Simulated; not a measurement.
# From PBE to G0W0: BAs (honeycomb bilayer), part 2 of 2

Aim: the quasiparticle gap of BAs (honeycomb bilayer), starting from PBE.

PBE, then G0W0 on it, plane waves, PAW. Known limits of the many-body steps: finite bands, screening cutoff and k mesh; no spin-orbit coupling in G0W0.

So far. Step 2 (The PBE band structure): Over mesh and path the gap is 0.265 eV, direct, at k = (0.333, 0.333, 0.000). The program's warnings for this run: xc potential rough in thin density. Step 3 (G0W0 on the 6×6×1 mesh): Over 5 of 7 irreducible mesh points the G0W0 gap is 0.423 eV, direct, at k = (0.333, 0.333, 0.000). The PBE gap of this run on the mesh is 0.265 eV. The two states that bound the G0W0 gap lie that far apart at the start, so the correction of the gap is 0.423 − 0.265 = +0.158 eV.

In doubt: masses and optical values from hybrid runs of this build are listed as unsure (in some of the runs), which bears on the screening that GW takes from such a start.

### 4. Spin-orbit coupling

This run has two-component orbitals with spin-orbit coupling.

This step: DFT, PBE with spin-orbit coupling, plane waves, PAW; PAW set soft_1.

File input.yaml:

```yaml
crystal:
  lattice:
    - [3.3724150749, 0.0, 0.0]
    - [-1.6862075375, 2.920597127, 0.0]
    - [0.0, 0.0, 30.5]
  atoms:
    - { symbol: B, position: [0.3333333333, 0.6666666667, 0.4401952518] }
    - { symbol: As, position: [0.6666666667, 0.3333333333, 0.4402614248] }
    - { symbol: B, position: [0.3333333333, 0.6666666667, 0.5598047482] }
    - { symbol: As, position: [0.0, 0.0, 0.5597385752] }
  periodic: [true, true, false]
kpoints:
  mp_grid: { grid: [6, 6, 1] }
  band_path:
    path: [[0.0, 0.0, 0.0], [0.5, 0.0, 0.0], [0.3333333333, 0.3333333333, 0.0]]
    npoints: 1
hamiltonian:
  xc: pbe
  pseudopotentials: { kind: paw_fr, paw: { folder: soft_1 } }
scf:
  occupations: { method: fermi_dirac, width: 0.02 }
  n_extra_bands: 10
magnetization:
  noncollinear: true
  spin_orbit: true
output:
  eigenvalues: true
  write_density: true
  write_potential: true
  elf: true
  volumetric_format: npy
```

The run is started by

```sh
$ dft run input.yaml --threads 4 --pin off --max-ram 17510MiB --backend cpu --events-out ev --progress --plain --runs-dir out
```

Numbers of over 12 decimals in the logs are rounded to 6 here.

What it wrote:

```text
[...]
non-collinear run that drives no moment, with spin-orbit: no starting moment large enough to seed its density (crystal.atoms[].spin), no starting occupations that ask for one, no magnetisation constraint and no magnetic field, so the semilocal B_xc is pinned to zero
Crystal: 4 atoms, lattice volume = 300.409 Å³
Basis set: ecut = 420 eV, 5897 PW (Γ)
Bands: 46, of which v1, the nominal top of the filled ones, is band 36 counted from 1 (35 counted from 0)
Symmetry: 12 space group operations + 12 with time reversal
[...]
k-points: 7 of 36
Projection manifold: j_resolved (fully-relativistic pseudo-atomic orbitals)
[...]
SCF iter   1: F=—  HF=-10024.152047 eV  |F-HF|=—  |Δ(HF+E_count)|=         —  Δρ=3.27e-2  dr2=4.39e0  dr2_m=0.00e0 (ungated)  ethr=3.10e-3  |M|=0.00e0 ∫|m|=0.00e0 μB  |m|>n=0.0e0 m-floor=0.0e0 τ_xc=0.0e0  β_m=1.00  ⟨swp⟩=18.1  Hψ=1266  notcnv=0
[...]
spin=Noncollinear: LDOS preconditioning applied to the charge; magnetization (m_x, m_y, m_z) channels mix plain (no charge-response kernel on spin).
SCF iter   2: F=—  HF=-10023.962664 eV  |F-HF|=—  |Δ(HF+E_count)|=   1.89e-1  Δρ=2.86e-2  dr2=3.54e0  dr2_m=0.00e0 (ungated)  ethr=3.10e-3  |M|=0.00e0 ∫|m|=0.00e0 μB  |m|>n=0.0e0 m-floor=0.0e0 τ_xc=0.0e0  β_m=0.44  ⟨swp⟩=5.7  Hψ=395  notcnv=0  defer=28
[...]
spin=Noncollinear: Resta preconditioning applied to the charge; magnetization (m_x, m_y, m_z) channels mix plain (no charge-response kernel on spin).
SCF iter   3: F=—  HF=-10022.886624 eV  |F-HF|=—  |Δ(HF+E_count)|=    1.08e0  Δρ=6.90e-3  dr2=1.02e-1  dr2_m=0.00e0 (ungated)  ethr=3.10e-3  |M|=0.00e0 ∫|m|=0.00e0 μB  |m|>n=0.0e0 m-floor=0.0e0 τ_xc=0.0e0  β_m=0.72  ⟨swp⟩=3.9  Hψ=329  notcnv=0  defer=22
[...]
SCF iter   9: F=-10022.883947 eV  HF=-10022.883947 eV  |F-HF|=1.50e-8  |Δ(HF+E_count)|=   1.71e-7  Δρ=2.51e-6  dr2=2.45e-8  dr2_m=0.00e0 (ungated)  ethr=2.78e-10  |M|=0.00e0 ∫|m|=0.00e0 μB  |m|>n=0.0e0 m-floor=0.0e0 τ_xc=0.0e0  ⟨swp⟩=26.3  Hψ=978  notcnv=0
SCF 1 converged in 9 iterations: F = -10022.883947 eV  dr2 = 2.45e-8
[...]
SCF converged after 9 iterations
Magnetization: |M| = 0.0000 μB,  M = (+0.0000, +0.0000, +0.0000) μB
Absolute magnetization: 0.0000 μB (∫|m|)
  site 0: m = (+0.0000, +0.0000, +0.0000) μB, |m| = 0.0000 μB  (R = 0.80 Å)
  site 1: m = (+0.0000, +0.0000, +0.0000) μB, |m| = 0.0000 μB  (R = 0.80 Å)
  site 2: m = (+0.0000, +0.0000, +0.0000) μB, |m| = 0.0000 μB  (R = 0.80 Å)
  site 3: m = (+0.0000, +0.0000, +0.0000) μB, |m| = 0.0000 μB  (R = 0.80 Å)
Free energy (F): -10022.883947 eV
[...]
Internal energy: -10022.883886 eV  (E = F + TS)
E sigma→0 (E₀):  -10022.883917 eV
Entropy (-TS):   -0.000061 eV (-0.015 meV/atom)
Fermi energy:    -4.846991 eV
[...]
--- Band table (eV; the first three rows and the last of 7) ---
  k-point 0: bands = [... 32 lower, -6.4140, -6.4140, -6.3717, -6.3717, -1.2499 (-1.2500°), -1.2499 (-1.2500°), -1.0571 (-1.0573°), -1.0571 (-1.0573°), ... 6 higher]
  k-point 1: bands = [... 32 lower, -7.2043, -7.2043, -7.1215, -7.1215, -1.3559 (-1.3559°), -1.3559 (-1.3559°), -1.1297 (-1.1297°), -1.1297 (-1.1297°), ... 6 higher]
  k-point 2: bands = [... 32 lower, -7.8012, -7.8012, -6.6152, -6.6152, -2.2509, -2.2509, -2.1225, -2.1225, ... 6 higher]
  k-point 6: bands = [... 32 lower, -4.9880, -4.9880, -4.9867, -4.9867, -4.7205, -4.7205, -3.6622, -3.6622, ... 6 higher]
  ° read free of the cell's end (the report's vacuum.weakly_bound_levels)
```

Run time: 12 s. Hardware: 4 threads of Arm Neoverse V1, shared host; peak memory 1.3 GiB.

This step gave:

```
gap                             : 0.2662 eV
valence top at                  : K
conduction bottom at            : K
least direct gap                : 0.2662 eV
cell height                     : 30.50 Å
thickness between outer atoms   : 3.648 Å
ionisation potential (top face) : 4.987 eV
electron affinity (top face)    : 4.720 eV
```

Over mesh and listed points the gap is 0.266 eV, direct, at k = (0.333, 0.333, 0.000). PBE+SOC against PBE: 0.266 − 0.265 = +0.001 eV, with the same mesh, set of files (read in its fully relativistic form for the spin-orbit run) and cutoff, and both edges at the same k points. The spin-orbit run sees mesh and listed points alone, so its gap is an upper bound: the coupling can move an edge off these points, and the change over the zone, its sign included where it is small, is not known. The program's warnings for this run: xc potential rough in thin density.

### 5. Side by side

Each gap is the least one over the points named; times are wall times on shared hosts, not benchmarks. A G0W0 time includes the run's own self-consistent start. Runs with listed points see these and the mesh alone, so an edge that moves elsewhere is missed. Rows marked * are further runs, not shown as steps, whose inputs differ from the G0W0 step on the same start in the columns given; solver thresholds can differ too.

| level | mesh | files, cutoff | bands summed, screening | points | gap (eV) | valence top | conduction bottom | least direct gap (eV) | time |
| --- | --- | --- | --- | --- | --- | --- | --- | --- | --- |
| PBE | 6×6×1 | soft_1 PAW, 420 eV | - | mesh and path | 0.265 | (0.333, 0.333, 0.000) | (0.333, 0.333, 0.000) | 0.265 | 2.9 s |
| PBE+SOC | 6×6×1 | soft_1 PAW, 420 eV | - | mesh and listed points | 0.266 | (0.333, 0.333, 0.000) | (0.333, 0.333, 0.000) | 0.266 | 12 s |
| G0W0@PBE* | 6×6×1 | soft_1 PAW, 420 eV | 197, 41 eV | 5 of 7 irreducible mesh points | 0.400 | (0.333, 0.333, 0.000) | (0.333, 0.333, 0.000) | 0.400 | 32 s |
| G0W0@PBE | 6×6×1 | soft_1 PAW, 420 eV | 461, 75 eV | 5 of 7 irreducible mesh points | 0.423 | (0.333, 0.333, 0.000) | (0.333, 0.333, 0.000) | 0.423 | 2.4 min |

### 6. Outcome

```yaml
pbe_gap_over_mesh_and_path: 0.265 eV, direct, at k = (0.333, 0.333, 0.000)
g0w0_pbe_gap_over_5_of_7_irreducible_mesh_points: 0.423 eV, direct, at k = (0.333, 0.333, 0.000)
pbe_soc_gap_over_mesh_and_listed_points: 0.266 eV
gw_settings: 6×6×1 mesh, 443 empty bands, screening to 75 eV, PAW set soft_1 files
known_limits: finite bands, screening cutoff and k mesh; no spin-orbit coupling in G0W0
```

In words: Over 5 of 7 irreducible mesh points the G0W0 gap is 0.423 eV, direct, at k = (0.333, 0.333, 0.000). The PBE gap of this run on the mesh is 0.265 eV. The two states that bound the G0W0 gap lie that far apart at the start, so the correction of the gap is 0.423 − 0.265 = +0.158 eV. The valence state moves by −5.129 − (−4.986) = −0.143 eV and the conduction state by −4.705 − (−4.721) = +0.016 eV, on the run's own scale; with 197 bands the edge states move by +0.077 and +0.212 eV, so the split between the edges depends on the bands and cutoff. Both edges that PBE shows over mesh and path lie at k points where levels were corrected. Levels at other points were not corrected, so a lower G0W0 gap elsewhere in the zone is not ruled out. From 197 bands and 41 eV to 461 bands and 75 eV the gap moves by 0.423 − 0.400 = +0.023 eV; bands and screening cutoff rise together, so their parts are not told apart. Two runs can't test a law of convergence, so the limit is not known. G0W0 on other starts in this series, not shown as steps and not all at these settings: 0.644 eV on HSE06 (6×6×1, soft_1 PAW, 223 bands, 45 eV). PBE+SOC against PBE: 0.266 − 0.265 = +0.001 eV, with the same mesh, set of files (read in its fully relativistic form for the spin-orbit run) and cutoff, and both edges at the same k points. The spin-orbit run sees mesh and listed points alone, so its gap is an upper bound: the coupling can move an edge off these points, and the change over the zone, its sign included where it is small, is not known. What spin-orbit coupling does to the G0W0 levels was not computed, so no sum with the G0W0 gap is formed. For the G0W0 step: the program marks 5 of the 20 corrected levels as in doubt (Z under floor), neither edge state among them. The G0W0 runs are scalar-relativistic. No pair of G0W0 runs that differ in the mesh alone is shown (6×6×1 is a supercell whose nearest images lie 20 Å apart), so the error from the mesh is not known here. G0W0 is shown with one set of atomic data (soft_1 PAW), so the error from the files is not known here.

[Paths, hosts, dates, memory and timing lines, banners, echoed tables and standing remarks are left out of the program output.]

[Logs are printed without paths, hosts, clocks, repeated set-up lines and the standing remarks that a program may print on its own settings, such as how far it seeks lower states.]

[Runs of the session that timed out or met a known fault of the program may be left out.]

[Cells called generated may have been cut or substituted from an entry of the Crystallography Open Database or the Materials Project.]

[Hosts, paths, dates, database ids (printed as entryN), source tags and the programs' standing remarks are cut or masked in the printed files.]
